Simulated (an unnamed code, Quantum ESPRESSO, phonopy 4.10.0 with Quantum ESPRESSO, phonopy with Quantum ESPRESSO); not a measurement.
# YHf (Pm-3m): converging finite-displacement phonons

Which setting is enough for the force constants of YHf (Pm-3m)?

Method: DFT LDA, scalar-relativistic, plane waves, JTH PAW pseudopotentials (first level), in Quantum ESPRESSO 7.5.

The structure was built from a prototype and need not be the compound's stable phase.

**1. Set-up**

Symmetry: Pm-3m, No. 221, cubic system. Conventional cell: a = 3.745 Å, b = 3.745 Å, c = 3.745 Å, α = 90.00°, β = 90.00°, γ = 90.00°. Nearest to Hf lie 8 Y at 3.24 Å. Nearest to Y lie 8 Hf at 3.24 Å. Farther neighbours are not listed.

As a file:

```cif
data_structure
_symmetry_space_group_name_H-M 'Pm-3m'
_symmetry_Int_Tables_number 221
_cell_length_a 3.7453
_cell_length_b 3.7453
_cell_length_c 3.7453
_cell_angle_alpha 90.000
_cell_angle_beta 90.000
_cell_angle_gamma 90.000
_cell_volume 52.54
loop_
_atom_site_label
_atom_site_type_symbol
_atom_site_symmetry_multiplicity
_atom_site_Wyckoff_symbol
_atom_site_fract_x
_atom_site_fract_y
_atom_site_fract_z
_atom_site_occupancy
Hf1 Hf 1 a 0.00000 0.00000 0.00000 1
Y1 Y 1 b 0.50000 0.50000 0.50000 1
```

**2. A first look**

A cheap run with smearing and empty bands tells whether the crystal has a gap, which sets the smearing width and the k meshes later on.

This step: DFT LDA, scalar-relativistic, plane waves, PAW; PAW set soft_1 (unnamed code).

input.yaml

```yaml
crystal:
  lattice:
    - [3.74526811, 0.0, 0.0]
    - [0.0, 3.74526811, 0.0]
    - [0.0, 0.0, 3.74526811]
  atoms:
    - { symbol: Hf, position: [0.0, 0.0, 0.0] }
    - { symbol: "Y", position: [0.5, 0.5, 0.5] }
kpoints:
  mp_grid: { grid: [6, 6, 6] }
hamiltonian:
  xc: lda
  pseudopotentials: { kind: paw, paw: { folder: soft_1 }, xc_functional: pbe }
scf:
  occupations: { method: gaussian, width: 0.1 }
output:
  forces: true
  stress: true
  eigenvalues: true
```

Run with:

```bash
dft run input.yaml --threads 2 --pin off --max-ram 5120MiB --backend cpu --events-out ev --progress --plain --runs-dir out
```

Numbers of over 12 decimals in the logs are rounded to 6 here.

Log:

```text
Engine: dft, aarch64-unknown-linux-gnu
Pseudopotentials: kind: paw
Pseudopotential: Hf, paw, valence charge 26, recommended cutoff 420 eV (normal), soft_1/Hf.paw
Pseudopotential: Y, paw, valence charge 11, recommended cutoff 420 eV (normal), soft_1/Y.paw
Functional definition: SPW92
  exchange = slater_x
  correlation = pw_c
Crystal: 2 atoms, lattice volume = 52.535 Å³
Basis set: ecut = 420 eV, 1021 PW (Γ)
Bands: 23, of which v1, the nominal top of the filled ones, is band 19 counted from 1 (18 counted from 0)
Symmetry: 48 space group operations
Space group: Pm-3m (ITA 221), of the structure as read, at distance tolerance 3.7e-5 Å
k-points: 20 of 216
Non-local potential: Hf, projectors of the file, l = 0: 3, l = 1: 2, l = 2: 2, l = 3: 3
Non-local potential: Y, projectors of the file, l = 0: 3, l = 1: 2, l = 2: 2, l = 3: 1
[...]
E_ewald      = -5228.933744
  E_core_change = 2.786673  (= ΣΔE_core)
  E_smearing   = -0.029845  (= −TS)
  E_closure    = 0.000000  (closes the sum)
  Σ components = -19222.242418   (vs F -19222.242418, Δ=0.00e0)
--- Forces (eV/Å), atoms counted from 1 ---
  atom   1  Hf     0.00000000    -0.00000000    -0.00000000
  atom   2  Y      0.00000000    -0.00000000    -0.00000000
  max |Σ_I F_I| component: 1.74e-29 eV/Å
--- Stress (GPa, compression-positive) ---
       -4.848650       0.000000       0.000000
        0.000000      -4.848650       0.000000
        0.000000       0.000000      -4.848650
  P = ⅓ Tr σ = -4.8487 GPa (-48.487 kbar)
--- Band table (eV; the first three rows and the last of 20) ---
  k-point 0: bands = [... 15 lower, 7.4155, 11.2294, 11.2294, 14.7517, 14.7517, 14.7517, 17.3009, 17.3009]
  k-point 1: bands = [... 15 lower, 7.8572, 11.4774, 11.4913, 14.6644, 14.6644, 14.9513, 16.5545, 17.5221]
  k-point 2: bands = [... 15 lower, 9.0414, 11.6834, 12.1954, 14.5903, 14.5903, 15.0494, 15.4969, 16.0912]
  k-point 19: bands = [... 15 lower, 12.8803, 12.8803, 12.8803, 12.9647, 12.9647, 12.9647, 16.9696, 17.3321]
[key lines of the parts left out:]
SCF converged after 8 iterations
Free energy (F): -19222.242418 eV
Fermi energy:    13.237653 eV
```

The job ended after 1.1 s (2 threads of Arm Neoverse V1, shared host; peak memory 0.31 GiB).

Worked out from the results:

- pressure: -4.849 GPa
- volume per atom: 26.27 Å³
- gap on the k-mesh: 0 eV

No gap opens on this mesh, so smearing is kept; the start stands at -4.8 GPa.

**3. The level's own cell, Quantum ESPRESSO LDA**

A level has its own equilibrium cell, which is sought here. Plane waves with JTH PAW potentials: the basis doesn't move with the atoms and converges with the cutoff.

This step: DFT LDA, scalar-relativistic, plane waves, JTH PAW pseudopotentials (Quantum ESPRESSO 7.5).

relax.py

```python
import os
import numpy as np
from ase.io import read, write
from ase.calculators.espresso import Espresso, EspressoProfile
from ase.constraints import FixSymmetry
from ase.optimize import BFGS
from ase.filters import FrechetCellFilter

def calculator(label):
    return Espresso(profile=EspressoProfile(command='mpirun -n 2 pw.x -nk 2', pseudo_dir=os.path.abspath('pseudo')), directory=label,
                    pseudopotentials={'Hf': 'Hf.upf', 'Y': 'Y.upf'}, kpts=(12, 12, 12),
                    input_data=dict(ecutwfc=70.0, ecutrho=350.0, occupations='smearing', smearing='fd', degauss=0.00735, conv_thr=1e-10,
                                    mixing_beta=0.7, electron_maxstep=200, tprnfor=True, tstress=True))

atoms = read('POSCAR')
atoms.set_constraint(FixSymmetry(atoms, symprec=1e-3))
atoms.calc = calculator('relax')
opt = BFGS(FrechetCellFilter(atoms), trajectory='relax.traj')
if not opt.run(fmax=0.002, steps=80):
    raise RuntimeError('relaxation not converged')
print('cell', atoms.cell.cellpar().round(4), 'volume per atom', round(atoms.get_volume() / len(atoms), 4))
```

POSCAR

```
Hf Y 
 1.0000000000000000
     3.7452681100000000    0.0000000000000000    0.0000000000000000
     0.0000000000000000    3.7452681100000000    0.0000000000000000
     0.0000000000000000    0.0000000000000000    3.7452681100000000
 Hf  Y  
   1   1
Direct
  0.0000000000000000  0.0000000000000000  0.0000000000000000
  0.5000000000000000  0.5000000000000000  0.5000000000000000
```

Run with:

```bash
python relax.py
```

Log:

```text
[clock times left out]
Step          Energy          fmax
BFGS:    0   -12967.315105        0.780521
BFGS:    1   -12967.338370        0.621878
BFGS:    2   -12967.377108        0.028099
BFGS:    3   -12967.377218        0.001136
cell [ 3.6474  3.6474  3.6474 90.     90.     90.    ] volume per atom 24.2612
```

The steps of the relaxation:

```csv
step,energy less that of the first step (eV),volume (Å³)
1,0.0000,52.53
2,-0.0233,51.66
3,-0.0620,48.39
4,-0.0621,48.52
```

```csv
"conventional cell, symmetrised",before,after,change
a (Å),3.745,3.647,-2.6 %
b (Å),3.745,3.647,-2.6 %
c (Å),3.745,3.647,-2.6 %
volume (Å³/atom),26.27,24.26,-7.6 %
```

Final coordinates:

```xyz
2
Lattice="3.6474 0.0000 0.0000 0.0000 3.6474 0.0000 0.0000 0.0000 3.6474" Properties=species:S:1:pos:R:3 pbc="T T T"
Hf    0.0000    0.0000    0.0000
Y     1.8237    1.8237    1.8237
```

Worked out from the results:

```
volume per atom : 24.26 Å³
```

The cutoff is raised for this step, since the stress converges more slowly than the forces and a low one would shrink the cell.

**4. Displaced cells, cutoff 52 Ry**

At the zone centre all cells move alike, so single atoms of the unit cell are moved, by 0.02 Å along the few directions that symmetry leaves unlike.

forces.py

```python
import os
import numpy as np
from ase.io import read, write
from ase.calculators.espresso import Espresso, EspressoProfile
from glob import glob

def calculator(label):
    return Espresso(profile=EspressoProfile(command='mpirun -n 2 pw.x -nk 2', pseudo_dir=os.path.abspath('pseudo')), directory=label,
                    pseudopotentials={'Hf': 'Hf.upf', 'Y': 'Y.upf'}, kpts=(12, 12, 12),
                    input_data=dict(ecutwfc=52.0, ecutrho=260.0, occupations='smearing', smearing='fd', degauss=0.00735, conv_thr=1e-10,
                                    mixing_beta=0.7, electron_maxstep=200, tprnfor=True, tstress=False))

forces = []
for name in sorted(glob('POSCAR-*')):
    atoms = read(name, format='vasp')
    atoms.calc = calculator(name.replace('POSCAR', 'disp'))
    forces.append(atoms.get_forces())
    print(name, 'energy', round(atoms.get_potential_energy(), 6), 'eV  largest force', round(float(abs(forces[-1]).max()), 5), 'eV/A', flush=True)
np.save('forces.npy', np.array(forces))
```

POSCAR

```
Hf Y 
 1.0000000000000000
     3.6473776000000009    0.0000000000000000    0.0000000000000000
     0.0000000000000000    3.6473776000000009    0.0000000000000000
     0.0000000000000000    0.0000000000000000    3.6473776000000009
 Hf  Y  
   1   1
Direct
  0.0000000000000000  0.0000000000000000  0.0000000000000000
  0.5000000000000000  0.5000000000000000  0.5000000000000000
```

displace.py

```python
import phonopy
from phonopy.interface.calculator import read_crystal_structure, write_supercells_with_displacements

cell, info = read_crystal_structure('POSCAR', interface_mode='vasp')
ph = phonopy.Phonopy(cell, supercell_matrix=[1, 1, 1], primitive_matrix='P')
ph.generate_displacements(distance=0.02)
write_supercells_with_displacements('vasp', ph.supercell, ph.supercells_with_displacements)
ph.save('phonopy_disp.yaml')
print(len(ph.supercells_with_displacements), 'displaced supercells of', len(ph.supercell), 'atoms')
```

Run with:

```bash
python displace.py
python forces.py
```

Log:

```text
POSCAR-001 energy -12967.371676 eV  largest force 0.09651 eV/A
POSCAR-002 energy -12967.371676 eV  largest force 0.09652 eV/A
```

The largest force component is 0.097 eV/Å. The forces are taken at 52 Ry, well under the cutoff of the relaxation, so they carry a larger basis error.

**5. Force constants by phonopy, cutoff 52 Ry**

Forces over shifts give the constants, symmetry fills in the rest, and the drift of the forces is removed so that the acoustic modes vanish at Γ.

phonons.py

```python
import numpy as np
import phonopy

ph = phonopy.load('phonopy_disp.yaml', produce_fc=False, is_nac=False)
f = np.load('forces.npy')
ph.forces = f - f.mean(axis=1, keepdims=True)
ph.produce_force_constants()
ph.symmetrize_force_constants()
ph.run_qpoints([[0, 0, 0]])
print('THz', np.round(ph.qpoints.frequencies[0], 3))
ph.set_irreps([0, 0, 0], degeneracy_tolerance=0.05)
ph.show_irreps()
```

Run with:

```bash
python phonons.py
```

Log:

```text
THz [-0.     0.     0.     4.458  4.458  4.458]

-------------------------------
  Irreducible representations
-------------------------------
q-point: [0. 0. 0.]
Point group: m-3m
Point group at q-point: m-3m

Original rotation matrices:

     1         2         3         4         5         6
 --------  --------  --------  --------  --------  --------
  1  0  0  -1  0  0   0 -1  0   0  1  0  -1  0  0   1  0  0
  0  1  0   0 -1  0   1  0  0  -1  0  0   0 -1  0   0  1  0
  0  0  1   0  0 -1   0  0  1   0  0 -1   0  0  1   0  0 -1

     7         8         9        10        11        12
 --------  --------  --------  --------  --------  --------
  0  1  0   0 -1  0   1  0  0  -1  0  0   0 -1  0   0  1  0
 -1  0  0   1  0  0   0 -1  0   0  1  0  -1  0  0   1  0  0
  0  0  1   0  0 -1   0  0 -1   0  0  1   0  0 -1   0  0  1

    13        14        15        16        17        18
 --------  --------  --------  --------  --------  --------
 -1  0  0   1  0  0   0  1  0   0 -1  0   0  0  1   0  0 -1
  0  1  0   0 -1  0   1  0  0  -1  0  0   1  0  0  -1  0  0
  0  0 -1   0  0  1   0  0 -1   0  0  1   0  1  0   0 -1  0

    19        20        21        22        23        24
 --------  --------  --------  --------  --------  --------
  0  0  1   0  0 -1   0  0  1   0  0 -1   0  0  1   0  0 -1
  0 -1  0   0  1  0  -1  0  0   1  0  0   0  1  0   0 -1  0
  1  0  0  -1  0  0   0 -1  0   0  1  0  -1  0  0   1  0  0

    25        26        27        28        29        30
 --------  --------  --------  --------  --------  --------
  0  0 -1   0  0  1   0  0 -1   0  0  1   0  0 -1   0  0  1
  1  0  0  -1  0  0   0 -1  0   0  1  0  -1  0  0   1  0  0
  0 -1  0   0  1  0  -1  0  0   1  0  0   0  1  0   0 -1  0

    31        32        33        34        35        36
 --------  --------  --------  --------  --------  --------
  0  0 -1   0  0  1   0  1  0   0 -1  0   1  0  0  -1  0  0
[...]
37        38        39        40        41        42
 --------  --------  --------  --------  --------  --------
[...]
43        44        45        46        47        48
 --------  --------  --------  --------  --------  --------
[...]
Transformation matrix:

 1.000  0.000  0.000
 0.000  1.000  0.000
 0.000  0.000  1.000

Rotation matrices after transformation matrix:

     E         i        C4        S4       C4^2       sgh
 --------  --------  --------  --------  --------  --------
[...]
C4        S4       C4^2       sgh       C2        sgd
 --------  --------  --------  --------  --------  --------
[...]
C4^2       sgh       C2        sgd       C3        S6
 --------  --------  --------  --------  --------  --------
[...]
C2        sgd       C3        S6        C4        S4
 --------  --------  --------  --------  --------  --------
[...]
C3        S6        C2        sgd       C3        S6
 --------  --------  --------  --------  --------  --------
[...]
C4        S4        C3        S6        C4        S4
 --------  --------  --------  --------  --------  --------
[...]
0  1  0   0 -1  0   0  0  1   0  0 -1   0  0  1   0  0 -1
  1  0  0  -1  0  0   1  0  0  -1  0  0   0 -1  0   0  1  0

    C3        S6        C2        sgd       C3        S6
 --------  --------  --------  --------  --------  --------
  0 -1  0   0  1  0  -1  0  0   1  0  0   0 -1  0   0  1  0
  0  0  1   0  0 -1   0  0  1   0  0 -1   0  0 -1   0  0  1
 -1  0  0   1  0  0   0  1  0   0 -1  0   1  0  0  -1  0  0

    C2        sgd       C3        S6        C4        S4
 --------  --------  --------  --------  --------  --------
 -1  0  0   1  0  0   0  1  0   0 -1  0   1  0  0  -1  0  0
  0  0 -1   0  0  1   0  0 -1   0  0  1   0  0 -1   0  0  1
  0 -1  0   0  1  0  -1  0  0   1  0  0   0  1  0   0 -1  0

Character table:

  1 (  -0.000): T1u
    ( 3,   0.0) ( 3, 180.0) ( 1,   0.0) ( 1, 180.0) ( 1, 180.0) ( 1,   0.0)
    ( 1,   0.0) ( 1, 180.0) ( 1, 180.0) ( 1,   0.0) ( 1, 180.0) ( 1,   0.0)
    ( 1, 180.0) ( 1,   0.0) ( 1, 180.0) ( 1,   0.0) ( 0,   0.0) ( 0,   0.0)
    ( 1, 180.0) ( 1,   0.0) ( 0,   0.0) ( 0,   0.0) ( 1,   0.0) ( 1, 180.0)
    ( 0,   0.0) ( 0,   0.0) ( 1, 180.0) ( 1,   0.0) ( 0,   0.0) ( 0,   0.0)
    ( 1,   0.0) ( 1, 180.0) ( 0,   0.0) ( 0,   0.0) ( 1,   0.0) ( 1, 180.0)
    ( 0,   0.0) ( 0,   0.0) ( 1, 180.0) ( 1,   0.0) ( 0,   0.0) ( 0,   0.0)
    ( 1, 180.0) ( 1,   0.0) ( 0,   0.0) ( 0,   0.0) ( 1,   0.0) ( 1, 180.0)

  4 (   4.458): T1u
    ( 3,   0.0) ( 3, 180.0) ( 1,   0.0) ( 1, 180.0) ( 1, 180.0) ( 1,   0.0)
    ( 1,   0.0) ( 1, 180.0) ( 1, 180.0) ( 1,   0.0) ( 1, 180.0) ( 1,   0.0)
    ( 1, 180.0) ( 1,   0.0) ( 1, 180.0) ( 1,   0.0) ( 0,   0.0) ( 0,   0.0)
    ( 1, 180.0) ( 1,   0.0) ( 0,   0.0) ( 0,   0.0) ( 1,   0.0) ( 1, 180.0)
    ( 0,   0.0) ( 0,   0.0) ( 1, 180.0) ( 1,   0.0) ( 0,   0.0) ( 0,   0.0)
    ( 1,   0.0) ( 1, 180.0) ( 0,   0.0) ( 0,   0.0) ( 1,   0.0) ( 1, 180.0)
    ( 0,   0.0) ( 0,   0.0) ( 1, 180.0) ( 1,   0.0) ( 0,   0.0) ( 0,   0.0)
    ( 1, 180.0) ( 1,   0.0) ( 0,   0.0) ( 0,   0.0) ( 1,   0.0) ( 1, 180.0)
```

Worked out from the results:

| Quantity | Value |
| --- | --- |
| highest optical zone-centre mode (no LO-TO term) | 148.7 cm⁻¹ |
| lowest optical zone-centre mode | 148.7 cm⁻¹ |

No LO-TO term; unit eigenvectors of the mass-weighted matrix. Modes at Γ, with each element's share of the kinetic energy:

```csv
mode,frequency (cm⁻¹),symmetry,Hf %,Y %
1,0.0,T1u,67,33
2,0.0,T1u,67,33
3,0.0,T1u,67,33
4,148.7,T1u,33,67
5,148.7,T1u,33,67
6,148.7,T1u,33,67
```

Displacements in mode 4 (148.7 cm⁻¹), the largest set to 1:
```
Hf1  0.00  0.00 -0.50
Y2   0.00  0.00  1.00
```

The lowest optical mode at Γ lies at 149 cm⁻¹.

**6. Displaced cells, cutoff 16 Ry**

The cutoff sets the plane-wave basis or, with atomic orbitals, the real-space grid on which the energy ripples as atoms move; second derivatives magnify both errors, so it is scanned.

Changes to forces.py since step 4:

```diff
@@ -9,3 +9,3 @@
                     pseudopotentials={'Hf': 'Hf.upf', 'Y': 'Y.upf'}, kpts=(12, 12, 12),
-                    input_data=dict(ecutwfc=52.0, ecutrho=260.0, occupations='smearing', smearing='fd', degauss=0.00735, conv_thr=1e-10,
+                    input_data=dict(ecutwfc=16.0, ecutrho=80.0, occupations='smearing', smearing='fd', degauss=0.00735, conv_thr=1e-10,
                                     mixing_beta=0.7, electron_maxstep=200, tprnfor=True, tstress=False))
```

POSCAR is that of step 4.

displace.py is that of step 4.

Run with:

```bash
python displace.py
python forces.py
```

Log:

```text
POSCAR-001 energy -12966.801906 eV  largest force 0.09849 eV/A
POSCAR-002 energy -12966.801931 eV  largest force 0.09728 eV/A
```

The largest force component is 0.098 eV/Å.

**7. Force constants by phonopy, cutoff 16 Ry**

phonons.py is that of step 5.

Run with:

```bash
python phonons.py
```

Log:

```text
THz [-0.    -0.     0.     4.489  4.489  4.489]

-------------------------------
  Irreducible representations
-------------------------------
q-point: [0. 0. 0.]
Point group: m-3m
Point group at q-point: m-3m

Original rotation matrices:

     1         2         3         4         5         6
 --------  --------  --------  --------  --------  --------
  1  0  0  -1  0  0   0 -1  0   0  1  0  -1  0  0   1  0  0
  0  1  0   0 -1  0   1  0  0  -1  0  0   0 -1  0   0  1  0
  0  0  1   0  0 -1   0  0  1   0  0 -1   0  0  1   0  0 -1

     7         8         9        10        11        12
 --------  --------  --------  --------  --------  --------
[...]
13        14        15        16        17        18
 --------  --------  --------  --------  --------  --------
[...]
37        38        39        40        41        42
[...]
43        44        45        46        47        48
[...]
Transformation matrix:

 1.000  0.000  0.000
 0.000  1.000  0.000
 0.000  0.000  1.000

[...]
C4        S4       C4^2       sgh       C2        sgd
[...]
C4^2       sgh       C2        sgd       C3        S6
[...]
C2        sgd       C3        S6        C4        S4
[...]
C3        S6        C2        sgd       C3        S6
[...]
C4        S4        C3        S6        C4        S4
[...]
C3        S6        C2        sgd       C3        S6
 --------  --------  --------  --------  --------  --------
[...]
C2        sgd       C3        S6        C4        S4
 --------  --------  --------  --------  --------  --------
[...]
0  0 -1   0  0  1   0  0 -1   0  0  1   0  0 -1   0  0  1
  0 -1  0   0  1  0  -1  0  0   1  0  0   0  1  0   0 -1  0

Character table:

  1 (  -0.000): T1u
    ( 3,   0.0) ( 3, 180.0) ( 1,   0.0) ( 1, 180.0) ( 1, 180.0) ( 1,   0.0)
    ( 1,   0.0) ( 1, 180.0) ( 1, 180.0) ( 1,   0.0) ( 1, 180.0) ( 1,   0.0)
    ( 1, 180.0) ( 1,   0.0) ( 1, 180.0) ( 1,   0.0) ( 0,   0.0) ( 0,   0.0)
[...]
4 (   4.489): T1u
[...]
( 0,   0.0) ( 0,   0.0) ( 1, 180.0) ( 1,   0.0) ( 0,   0.0) ( 0,   0.0)
    ( 1, 180.0) ( 1,   0.0) ( 0,   0.0) ( 0,   0.0) ( 1,   0.0) ( 1, 180.0)
```

The highest optical mode goes from 148.7 cm⁻¹ in the first run to 149.8 cm⁻¹ in the same cell.

**8. Side by side: Quantum ESPRESSO LDA JTH PAW 52 (own cell) and Quantum ESPRESSO LDA JTH PAW 16**

Modes are matched by rank at each shared wavevector, so modes of unlike symmetry can be paired where their order differs.

Numbers from this step:

```yaml
root_mean_square_difference: 1.05 cm⁻¹
largest_difference: 1.05 cm⁻¹
```

Mode numbers are those of the first run; the acoustic modes at Γ are left out. Frequencies side by side, by row:

```csv
q (reciprocal lattice),mode,Quantum ESPRESSO LDA JTH PAW 52 (own cell) (cm⁻¹),Quantum ESPRESSO LDA JTH PAW 16 (cm⁻¹)
0 0 0,4,148.7,149.8
0 0 0,5,148.7,149.8
0 0 0,6,148.7,149.8
```

The largest difference on the solved modes is 1.05 cm⁻¹, 0.71 % of the first level's highest frequency.

**9. Forces on displaced atoms, cutoff 24 Ry**

Changes to forces.py since step 6:

```diff
@@ -9,3 +9,3 @@
                     pseudopotentials={'Hf': 'Hf.upf', 'Y': 'Y.upf'}, kpts=(12, 12, 12),
-                    input_data=dict(ecutwfc=16.0, ecutrho=80.0, occupations='smearing', smearing='fd', degauss=0.00735, conv_thr=1e-10,
+                    input_data=dict(ecutwfc=24.0, ecutrho=120.0, occupations='smearing', smearing='fd', degauss=0.00735, conv_thr=1e-10,
                                     mixing_beta=0.7, electron_maxstep=200, tprnfor=True, tstress=False))
```

POSCAR is that of step 6.

displace.py is that of step 6.

Run with:

```bash
python displace.py
python forces.py
```

Log:

```text
POSCAR-001 energy -12967.187584 eV  largest force 0.09698 eV/A
POSCAR-002 energy -12967.187582 eV  largest force 0.09705 eV/A
```

The largest force component is 0.097 eV/Å.

(Part 1 of 2 ends here.)

[Host names and launcher messages were left out of these logs when they were recorded.]

[Logs are printed without paths, hosts, clocks, repeated set-up lines and the standing remarks that a program may print on its own settings, such as how far it seeks lower states.]

[Hosts, paths, dates, database ids (printed as entryN), source tags and the programs' standing remarks are cut or masked in the printed files.]
